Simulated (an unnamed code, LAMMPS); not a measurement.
# Gaps and forces of liquid Al2O3 at 2400 K (210 atoms) up the ladder of functionals, part 2 of 2

Aim: see how levels and forces of liquid Al2O3 at 2400 K (210 atoms) change from semilocal to hybrid functionals, and at what cost.

unnamed code; Kohn-Sham DFT, PBE, PAW (set soft_2), plane waves.

The cell: 84 Al and 126 O. The starting topology of bonds comes from the classical model. The Brillouin zone is sampled at Γ only, in a cell whose shortest periodic width is 13 Å.

So far. Step 11 (Functional PBE0, support functions): Forces differ from the reference by 171 meV/Å r.m.s., 6.7 % of their size; the pressure by -5.6 GPa and the gap by +2.0 eV. It took 1.9 min and 15 cycles; the reference's time can't be set against it, since the two runs asked for unlike analyses. The two runs also began from different starting densities, which bears on cycles and time. Against plane waves with the same functional the forces differ by 0.89 meV/Å r.m.s.

**14. What the reference run shows**

The comparisons rest on this run, so its electronic structure is set out here.

Neighbours are counted within 2.43 Å (O-Al).

Length of the force by element and coordination:

```tsv
element	coordination	atoms	mean length of the force (eV/Å)	spread	least	most
Al	all	84	4.58	2.21	0.874	11.4
Al	3	7	5.68	1.17	4.29	7.45
Al	4	58	4.75	2.29	0.874	11.4
Al	5	16	3.57	1.71	1.28	6.70
Al	6	3	4.15	2.68	2.22	7.94
O	all	126	3.35	2.02	0.350	11.7
O	2	33	3.52	2.25	0.661	9.67
O	3	87	3.18	1.87	0.350	11.7
O	4	6	4.81	2.06	1.08	8.08
```

Löwdin charges by element and coordination (they lack the spilled electrons, 0.042 e an atom on average):

```tsv
element	coordination	atoms	mean charge (e)	spread	least	most
Al	all	84	1.34	0.0381	1.26	1.44
Al	3	7	1.36	0.036	1.32	1.43
Al	4	58	1.35	0.0369	1.26	1.44
Al	5	16	1.32	0.0263	1.26	1.36
Al	6	3	1.29	0.0094	1.28	1.31
O	all	126	-0.825	0.0312	-0.910	-0.748
O	2	33	-0.838	0.0346	-0.910	-0.767
O	3	87	-0.821	0.0274	-0.886	-0.770
O	4	6	-0.817	0.0405	-0.875	-0.748
```

States in the cell by windows of 1 eV, zero at the Fermi level; the larger projections on atomic orbitals stand beside the total:

```tsv
from (eV)	to (eV)	total	O p	Al p	Al s
-10	-9	10.9	8.1	0.8	1.6
-9	-8	44.2	33.4	3.8	5.9
-8	-7	72.2	55.5	7.3	7.3
-7	-6	95.0	75.4	11.8	5.1
-6	-5	119.3	100.1	12.9	3.1
-5	-4	127.6	112.3	10.0	2.0
-4	-3	120.0	109.7	6.1	1.1
-3	-2	109.1	102.1	3.7	0.7
-2	-1	55.5	52.5	1.6	0.2
-1	0	2.2	2.1	0.1	0.0
0	1	2.0	0.2	0.2	1.1
1	2	8.1	2.0	2.2	2.5
2	3	20.9	4.6	6.3	6.3
3	4	33.0	6.1	13.0	8.5
4	5	55.1	8.8	26.3	11.4
```

The curve was stored every 0.10 eV, coarse against its broadening of 0.08 eV, so these counts are rough.

Between -23 and -10 eV lie 252 more states.

The levels nearest the highest filled one (over half full), pooled over k-points and spins:

```tsv
level less the highest filled one (eV)	occupation
-0.610	2.00
-0.527	1.99
-0.515	1.99
-0.420	1.99
-0.387	1.99
0	1.93
1.27	0.118
2.24	0.001
2.29	0.001
2.53	0
2.56	0
2.77	0
```

Electrostatic potential energy in the ac plane at fractional y = 0.108, with atoms of Al and O within 0.2 Å of it. With pseudopotentials it is smooth inside the atoms' cores, unlike the true potential.

Ten even steps from '0' (-28 eV) to '9' (11 eV), each cell a mean:
```
998744446888888303765567999999999999999
998865567886556313764457999999998767889
999998887554444678876678999999985444589
999999985345444688998899999964575565579
999999888788767778898899888700058655789
999988767889887545687787555543499999999
997213556787775354468885476468999999999
784001667840036454478886455478999999877
578768999951158766779998877888999998754
578999999998899998558999999888889998755
889999999999999887779999988887889996215
999999889988988545558999988632589996126
989996247655787457647878988300089999889
556787555465467545466101899733599999986
564479985565468877787111899888889999864
564478997455789999999767889888889999864
555788971006999999987544467545899999987
888877761017999999986456455000699999999
988864456789999999997544467323788999999
999864457899987667863577888877778999999
999987678999975445753599999887788423799
999987889999975444788999999998897000599
999865688999987667889999999999999645899
999854457899999888888889999999999999999
```
Columns run along a (13.5 Å; values clipped at the 3rd and 97th percentile), rows up along c (13.5 Å). Atoms in or near the plane, at fractional coordinates: Al at (0.65, 0.71), Al at (0.58, 0.26), Al at (0.44, 0.47), Al at (0.26, 0.40), Al at (0.02, 0.36), O at (0.88, 0.10), O at (0.30, 0.66), O at (0.74, 0.47), O at (0.72, 0.25), O at (0.56, 0.40), O at (0.23, 0.28), O at (0.75, 0.80).

Valence density in the ac plane at fractional y = 0.108, with atoms of Al and O within 0.2 Å of it. It is the smooth field of the valence electrons, not physical close to the nuclei.

Values in e/Å³, 13 rows by 16 columns, each cell a mean:
```
0.0 0.1 0.1 0.2 0.1 0.3 2.5 1.3 0.2 0.3 0.1 0.0 0.0 0.0 0.0 0.0
0.0 0.0 0.2 1.1 0.9 0.2 0.4 0.2 0.2 0.3 0.1 0.3 0.4 0.1 0.1 0.1
0.0 0.1 0.1 0.5 0.4 0.1 0.1 0.2 0.6 0.3 0.2 2.2 3.6 0.4 0.4 0.2
0.3 2.5 1.1 0.2 0.8 0.7 0.1 0.2 0.4 0.2 0.1 0.3 0.3 0.1 0.1 0.1
0.3 1.7 0.7 0.2 2.8 2.3 0.2 0.5 0.3 0.1 0.3 0.2 0.1 0.0 0.1 0.1
0.2 0.1 0.1 0.1 0.1 0.1 0.1 0.8 0.5 0.1 0.1 0.2 0.2 0.1 0.9 1.6
0.2 0.2 1.2 0.6 0.1 0.1 0.1 0.1 0.3 0.3 0.2 2.7 2.6 0.2 0.8 1.3
0.1 0.2 0.7 0.5 0.1 0.3 0.2 0.2 1.9 3.7 0.4 1.0 1.0 0.1 0.1 0.1
0.1 0.1 0.2 1.3 1.1 0.1 0.0 0.1 0.3 0.6 0.2 0.4 0.2 0.1 0.2 0.1
0.4 0.3 0.3 2.8 2.2 0.1 0.0 0.1 0.1 0.1 0.6 4.1 1.4 0.1 0.0 0.1
0.2 0.2 0.1 0.2 0.1 0.1 0.1 0.5 1.5 0.3 0.1 0.5 0.3 0.2 0.3 0.1
0.1 0.4 0.5 0.1 0.1 0.1 0.1 0.4 0.9 0.2 0.0 0.0 0.1 1.9 3.9 0.4
0.1 0.5 0.7 0.2 0.1 0.1 0.3 0.2 0.1 0.1 0.0 0.0 0.0 0.3 0.6 0.1
```
Columns run along a (13.5 Å), rows up along c (13.5 Å). Atoms in or near the plane, at fractional coordinates: Al at (0.65, 0.71), Al at (0.58, 0.26), Al at (0.44, 0.47), Al at (0.26, 0.40), Al at (0.02, 0.36), O at (0.88, 0.10), O at (0.30, 0.66), O at (0.74, 0.47), O at (0.72, 0.25), O at (0.56, 0.40), O at (0.23, 0.28), O at (0.75, 0.80).

Mean Löwdin charges: Al +1.34, O -0.83 e (they miss 0.88 % of the electrons, so they add up to more than the cell's charge). The largest share in the top eV of filled states is O p (96 % of the projected weight), and in the lowest eV of empty states Al s (42 % of the projected weight).

**15. Structure statistics**

Bonds and neighbours are counted at the geometry of the runs.

Density 2.92 g/cm³, 11.59 Å³ an atom.

Pair distribution functions g(r), in bins of 0.2 Å:

```tsv
r (Å)	total	O-O	O-Al	Al-Al
1.40	0.02	0.00	0.04	0.00
1.60	1.29	0.00	2.70	0.00
1.80	2.02	0.00	4.19	0.00
2.00	0.82	0.00	1.70	0.00
2.20	0.35	0.00	0.73	0.00
2.40	0.42	0.70	0.31	0.14
2.60	0.98	1.91	0.42	0.52
2.80	1.33	2.46	0.41	1.54
3.00	1.33	2.00	0.57	2.10
3.20	1.02	1.29	0.59	1.72
3.40	0.99	0.96	0.81	1.62
3.60	0.95	0.73	1.04	1.20
3.80	1.00	0.62	1.34	0.87
4.00	1.04	0.60	1.50	0.60
4.20	0.99	0.50	1.40	0.86
4.40	1.04	0.84	1.27	0.77
4.60	1.01	0.89	1.11	0.97
4.80	0.99	1.19	0.90	0.81
5.00	1.00	1.20	0.85	1.01
5.20	0.98	1.23	0.80	0.95
5.40	1.00	1.27	0.73	1.18
5.60	0.98	1.19	0.81	1.05
5.80	0.94	1.07	0.79	1.07
6.00	0.98	0.82	1.04	1.20
6.20	1.03	0.94	1.09	1.05
6.40	1.00	0.79	1.21	0.85
6.60	0.98	0.78	1.17	0.84
```

Bonds by pair of elements; cutoffs follow the first minimum of g(r), held within bounds set by covalent radii, and pairs that aren't listed don't count as bonded:

```tsv
pair A-B	cutoff (Å)	bonds	mean length (Å)	spread (Å)	shortest (Å)	B about A	A about B
O-Al	2.43	351	1.86	0.202	1.49	2.79	4.18
```

How many atoms have how many bonded neighbours:

```tsv
element	mean	2	3	4	5	6
Al	4.18	0	7	58	16	3
O	2.79	33	87	6	0	0
```

Oxygen atoms by the number of network formers (Si, P, Ge, B, Al, As, Ga) bound to them:

```tsv
network formers bound to O	O atoms	per cent
0	0	0
1	0	0
2	33	26.2
3	87	69
4	6	4.8
```

Network units: each former by its oxygen neighbours and how many of them bridge to another former:

```tsv
former	O neighbours	bridging O	atoms
Al	3	3	7
Al	4	4	58
Al	5	5	16
Al	6	6	3
```

Rings of the network by King's shortest-path rule, up to 12 atoms, one path for each pair of neighbours; H, halogens, alkali and alkaline-earth atoms are left out, and the last column divides by all other atoms, bonded or not:

```tsv
ring size (atoms)	rings	per network atom
4	35	0.167
6	72	0.343
8	132	0.629
10	78	0.371
12	25	0.119
```

First main peaks of g(r), for some of the pairs, lie near 2.8 Å (O-O), 1.7 Å (O-Al) and 3.1 Å (Al-Al). By these cutoffs 69 % of Al atoms have 4 and 69 % of O atoms have 3 bonded neighbours. 26 % of the oxygens bridge two formers (Al) and 0 % are non-bridging; 69 % join three; 5 % join four. The commonest Al unit has 4 oxygens, 4 of them shared with other formers (58 of 84 atoms). Rings of 8 atoms are the most common (39 % of those counted); sizes run from 4 to 12, where the search stops.

The surroundings of O151, which bears the longest force, nearest first, numbered as they follow in the input and with coordinates relative to it.

```tsv
atom	x	y	z	distance (Å)	bonds	Löwdin charge (e)	Fx	Fy	Fz (eV/Å)
O151	0.00	0.00	0.00	0.00	3	-0.83	9.11	3.10	6.65
Al1	-0.91	-0.34	-1.18	1.53	4	1.35	-8.27	3.25	-7.11
Al59	0.26	1.78	0.73	1.95	5	1.34	0.69	-0.14	-1.07
Al79	1.90	-0.48	-0.28	1.98	4	1.35	-1.37	-2.50	-1.44
Al49	-1.77	0.00	1.69	2.45	3	1.34	-2.11	2.15	-3.21
O200	-2.34	0.79	0.05	2.47	2	-0.78	0.66	-2.82	0.56
O145	-0.68	-1.89	-1.46	2.48	2	-0.85	1.13	-6.02	-0.43
O137	-0.80	1.36	2.09	2.62	3	-0.86	1.81	-0.42	0.67
```

The column of bonds counts only the pairs O-Al within 2.43 Å; other neighbours, such as metal atoms beside each other in a compound, aren't counted, and periodic images can show an atom twice.

**16. Results**

| Quantity | Value |
| --- | --- |
| free energy per atom | -556.3368 eV/atom |
| pressure | 6.255 GPa |
| r.m.s. force component | 2.549 eV/Å |
| gap (highest filled to lowest empty level) | 1.266 eV |
| wall time of the 10 DFT runs | 6 min |

In order of size, the gap is 1.22 eV (LDA), 1.23 eV (PBEsol), 1.27 eV (PBE), 1.69 eV (r2SCAN), 2.54 eV (HSE06), 2.95 eV (B3LYP) and 3.28 eV (PBE0). Among the changes of functional, dispersion, potentials or spin set against this reference that can be judged, functional B3LYP moves the forces most, by 198 meV/Å r.m.s. (7.7 %). Left aside here: functional HSE06, support functions (168 meV/Å) and functional PBE0, support functions (171 meV/Å). The gap changes by +1.28 eV with HSE06.

The highest filled and lowest empty levels lie 1.27 eV apart (at Γ alone), but 2 levels are partly filled, by over 2 %, under the smearing. Counting bonds as in the table, 69 % of Al atoms have 4 and 69 % of O atoms have 3 bonded neighbours. 26 % of the oxygens bridge two formers (Al) and 0 % are non-bridging; 69 % join three; 5 % join four.

What to keep in mind: The force components of 2.5 eV/Å r.m.s. hold both thermal displacement and the mismatch between the potential that made the cell and DFT. The stress is far from hydrostatic: its diagonal is 9.1, 5.3, 4.5 GPa, compression counted positive. The pressure of 6.3 GPa is that of one thermal frame, in which the classical model's bond lengths enter as well as the volume, without the kinetic term.

Wall times in the study that this comes from, which may hold more runs than are used here (Al2O3, 210 atoms), on shared hosts:

| program | run | level | k-mesh | cutoff | hardware | wall time |
| --- | --- | --- | --- | --- | --- | --- |
| unnamed code | SCF and DOS | PBE | 1×1×1 | 420 eV | 1 × NVIDIA H100 80GB HBM3 with 10 threads of AMD EPYC 7R13 (Zen 3) | 4.1 s |
| unnamed code | SCF and DOS | HSE06 | 1×1×1 | 420 eV | 1 × NVIDIA H100 80GB HBM3 with 10 threads of AMD EPYC 7R13 (Zen 3) | 66 s |
| unnamed code | SCF and DOS | r2SCAN | 1×1×1 | 500 eV | 1 × NVIDIA H100 80GB HBM3 with 10 threads of AMD EPYC 7R13 (Zen 3) | 6.2 s |
| unnamed code | SCF and DOS | LDA | 1×1×1 | 420 eV | 1 × NVIDIA H100 80GB HBM3 with 10 threads of AMD EPYC 7R13 (Zen 3) | 4.1 s |
| unnamed code | SCF and DOS | HSE06, medium-accuracy support functions | 1×1×1 | 464 eV | 1 × NVIDIA H100 80GB HBM3 with 10 threads of AMD EPYC 7R13 (Zen 3) | 22 s |
| unnamed code | SCF and DOS | PBE0 | 1×1×1 | 420 eV | 1 × NVIDIA H100 80GB HBM3 with 10 threads of AMD EPYC 7R13 (Zen 3) | 69 s |
| unnamed code | SCF and DOS | PBEsol | 1×1×1 | 420 eV | 1 × NVIDIA H100 80GB HBM3 with 10 threads of AMD EPYC 7R13 (Zen 3) | 3.4 s |
| unnamed code | SCF and DOS | B3LYP | 1×1×1 | 420 eV | 1 × NVIDIA H100 80GB HBM3 with 10 threads of AMD EPYC 7R13 (Zen 3) | 65 s |
| unnamed code | SCF and DOS | PBE0, medium-accuracy support functions | 1×1×1 | 464 eV | 1 × NVIDIA H100 80GB HBM3 with 10 threads of AMD EPYC 7R13 (Zen 3) | 1.9 min |
| unnamed code | SCF (altered settings) | PBE, medium-accuracy support functions | 1×1×1 | 464 eV | 1 × NVIDIA H100 80GB HBM3 with 10 threads of AMD EPYC 7R13 (Zen 3) | 4.5 s |

[Logs are printed without paths, hosts, clocks, repeated set-up lines and the standing remarks that a program may print on its own settings, such as how far it seeks lower states.]

[Hosts, paths, dates, database ids (printed as entryN), source tags and the programs' standing remarks are cut or masked in the printed files.]
